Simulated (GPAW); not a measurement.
# 2H-MoOS monolayer in an electric field, part 2 of 2

How does 2H-MoOS monolayer screen a perpendicular field?

GPAW 26.7.0; GPAW, PAW setups; layer in a repeated cell with vacuum, relaxation of atoms and in-plane cell (the session's first sound run).

So far. Step 8 (In a field): The dipole is now -0.0591 e Å, against -0.078 in the run without a field. Step 9 (Field on): The dipole is now -0.0408 e Å, against -0.078 in the run without a field.

## (10) In a field

Level of this step: GPAW, PAW setups; slab in vacuum (GPAW).

Contents of run.py:

```python
import json
import numpy as np
from ase import Atoms
from gpaw import GPAW, PW
from gpaw.external import ConstantElectricField

slab = Atoms(
    ['S', 'Mo', 'O'],
    positions=[
        [-0.00000, 1.72208, 9.00000],
        [0.00000, -0.00000, 10.63589],
        [-0.00000, 1.72208, 11.78889]],
    cell=[[2.98274, -0.0, 0.0], [-1.49137, 2.58313, 0.0], [0.0, 0.0, 20.7889]],
    pbc=[True, True, False])

slab.calc = GPAW(mode=PW(500), xc='PBE', kpts={'size': (12, 12, 1), 'gamma': True},
                 occupations={'name': 'fermi-dirac', 'width': 0.05}, nbands='160%',
                 convergence={'density': 1e-05}, maxiter=200,
                 poissonsolver={'dipolelayer': 'xy'},
                 external=ConstantElectricField(0.3, [0, 0, 1]),
                 symmetry={'tolerance': 1e-3}, txt='slab.txt')
result = {}
energy = slab.get_potential_energy()
fermi = slab.calc.get_fermi_level()
v = slab.calc.get_electrostatic_potential().mean((0, 1)) - fermi
n = slab.calc.get_pseudo_density().mean((0, 1))
L = slab.cell[2, 2]
z = np.arange(len(v)) * L / len(v)
low, high = slab.positions[:, 2].min(), slab.positions[:, 2].max()
below, above = np.interp([low - 6.8, high + 6.8], z, v)
slopes = [np.interp(x, z, np.gradient(v, z)) for x in (low - 6.8, high + 6.8)]
eps = np.array([[slab.calc.get_eigenvalues(k, s) for k in range(len(slab.calc.get_ibz_k_points()))]
                for s in range(slab.calc.get_number_of_spins())]) - fermi
top, bottom = eps[eps < 0].max(), eps[eps > 0].min()
dipole = slab.get_dipole_moment()[2]
print(f'energy {energy:.4f} eV, Fermi level {fermi:.4f} eV, dipole {dipole:.5f} e A')
print(f'potential 6.8 A off the faces, from the Fermi level: lower {below:.4f} eV, upper {above:.4f} eV')
print(f'slope of the potential there: lower {slopes[0]:.5f}, upper {slopes[1]:.5f} eV/A')
print(f'nearest levels on the mesh: {top:.4f} and {bottom:.4f} eV')
print('magnetic moment', round(slab.get_magnetic_moment(), 3))
result.update(energy=energy, fermi=fermi, dipole=dipole, below=below, above=above, slopes=slopes, edges=[top, bottom],
              z=z.tolist(), v=v.tolist(), n=n.tolist(), positions=slab.positions.tolist(),
              forces=slab.get_forces(apply_constraint=False).tolist(), moments=slab.get_magnetic_moments().tolist())
json.dump(result, open('result.json', 'w'))
```

Command:

```bash
> OMP_NUM_THREADS=1 OPENBLAS_NUM_THREADS=1 python run.py
```

The program printed:

```text
energy -24.0338 eV, Fermi level -1.5407 eV, dipole -0.02237 e A
potential 6.8 A off the faces, from the Fermi level: lower 5.0839 eV, upper 5.6098 eV
slope of the potential there: lower -0.00074, upper 0.00055 eV/A
nearest levels on the mesh: -0.5683 and 0.5869 eV
magnetic moment 0.0
```

The job ended after 2.2 min (1 thread of Intel Xeon Platinum 8259CL at 2.50GHz (Skylake/Cascade Lake), shared host; peak memory 0.39 GiB).

Electrostatic potential energy of an electron (without an applied field's), less the Fermi level, planar mean against z:

| z (Å) | electrostatic potential energy of an electron (without an applied field's), less the Fermi level, planar mean (eV) |
| --- | --- |
| 0.0 | 5.35 |
| 0.5 | 5.08 |
| 1.0 | 5.08 |
| 1.5 | 5.08 |
| 2.0 | 5.08 |
| 2.5 | 5.08 |
| 3.0 | 5.08 |
| 3.5 | 5.08 |
| 4.0 | 5.08 |
| 4.5 | 5.08 |
| 5.0 | 5.08 |
| 5.5 | 5.08 |
| 6.0 | 5.08 |
| 6.5 | 5.05 |
| 7.0 | 4.96 |
| 7.5 | 4.54 |
| 8.0 | 2.52 |
| 8.5 | -6.38 |
| 9.0 | -22.5 |
| 9.5 | -9.22 |
| 10.0 | -10.3 |
| 10.5 | -25.8 |
| 11.0 | -19.1 |
| 11.5 | -10.3 |
| 12.0 | -6.51 |
| 12.5 | 3.72 |
| 13.0 | 5.33 |
| 13.5 | 5.56 |
| 14.0 | 5.60 |
| 14.5 | 5.61 |
| 15.0 | 5.61 |
| 15.5 | 5.61 |
| 16.0 | 5.61 |
| 16.5 | 5.61 |
| 17.0 | 5.61 |
| 17.5 | 5.61 |
| 18.0 | 5.61 |
| 18.5 | 5.61 |
| 19.0 | 5.61 |
| 19.5 | 5.61 |
| 20.0 | 5.61 |
| 20.5 | 5.55 |

The dipole is now -0.0224 e Å, against -0.078 in the run without a field.

## (11) The series

The members are put on one axis.

This step: induced dipole against applied field (GPAW 26.7.0).

Table of dipole along the normal by field:

```
field (V/Å)  dipole along the normal (e·Å)
     -0.200                         -0.114
     -0.100                        -0.0958
     -0.050                        -0.0866
      0.000                        -0.0776
      0.050                        -0.0683
      0.100                        -0.0591
      0.200                        -0.0408
      0.300                        -0.0224
```

## (12) A changed run

One more run, with changed settings.

This step: GPAW, PAW setups; slab in vacuum (GPAW 26.7.0).

Changes to run.py since step 10:

```diff
@@ -4,3 +4,2 @@
 from gpaw import GPAW, PW
-from gpaw.external import ConstantElectricField
 
@@ -15,7 +14,6 @@
 
-slab.calc = GPAW(mode=PW(500), xc='PBE', kpts={'size': (12, 12, 1), 'gamma': True},
+slab.calc = GPAW(mode=PW(500), xc='pbe96', kpts={'size': (12, 12, 1), 'gamma': True},
                  occupations={'name': 'fermi-dirac', 'width': 0.05}, nbands='160%',
-                 convergence={'density': 1e-05}, maxiter=200,
+                 convergence={'density': 1e-05}, maxiter=75,
                  poissonsolver={'dipolelayer': 'xy'},
-                 external=ConstantElectricField(0.3, [0, 0, 1]),
                  symmetry={'tolerance': 1e-3}, txt='slab.txt')
```

The program printed:

```text
NameError: Unknown functional: pbe96.
```

Elapsed: 1.3 s, on 1 thread; peak memory 0.1 GiB.

The input was rejected at the start.

The program's message: “NameError: Unknown functional: pbe96.”

The change that led to it: xc = "pbe96".

## (13) Results

```yaml
work_function_upper_and_lower_face_fermi_level_placed_in_the_gap_by_the_smearing: 6.183 and 4.363 eV
ionisation_energy_from_the_upper_face_highest_filled_level_on_the_mesh: 6.76 eV
electron_affinity_from_the_upper_face_lowest_empty_kohn_sham_level_on_the_mesh: 5.59 eV
dipole_along_the_normal: -0.0776 e Å
induced_dipole_per_field: 0.183 e Å per V/Å
out_of_plane_polarisability_per_area_alpha_eps_0_a: 4.31 Å
```

**Reading.** The field induces 0.183 e Å per V/Å, a polarisable thickness α/(ε0 A) of 4.31 Å beside 2.79 Å between the outermost nuclei. A perfect conductor would give the distance between its two image planes; a dielectric of thickness t gives t(1 - 1/ε). The two faces differ by 1.8 eV, the step that the slab's dipole makes (e p/(ε0 A) gives 1.8 eV), so the dipole layer is needed. The levels nearest the Fermi level on the mesh lie 1.17 eV apart, so the slab is gapped there: the smearing puts the Fermi level inside the gap, and from either face the ionisation energy is the work function plus 0.58 eV. Both are Kohn-Sham levels on the mesh, and semilocal gaps are too small, so the affinity tends to come out too large and the ionisation energy too small. The induced dipole is linear in the field over this range. The relaxation of atoms and cell ran in a fully periodic cell without the dipole layer, so the atoms of this polar layer felt a small spurious field. The layer's cell and atoms come from the relaxation; spin-orbit coupling and temperature are left out.

[Logs are printed without paths, hosts, clocks, repeated set-up lines and the standing remarks that a program may print on its own settings, such as how far it seeks lower states.]

[Hosts, paths, dates, database ids (printed as entryN), source tags and the programs' standing remarks are cut or masked in the printed files.]
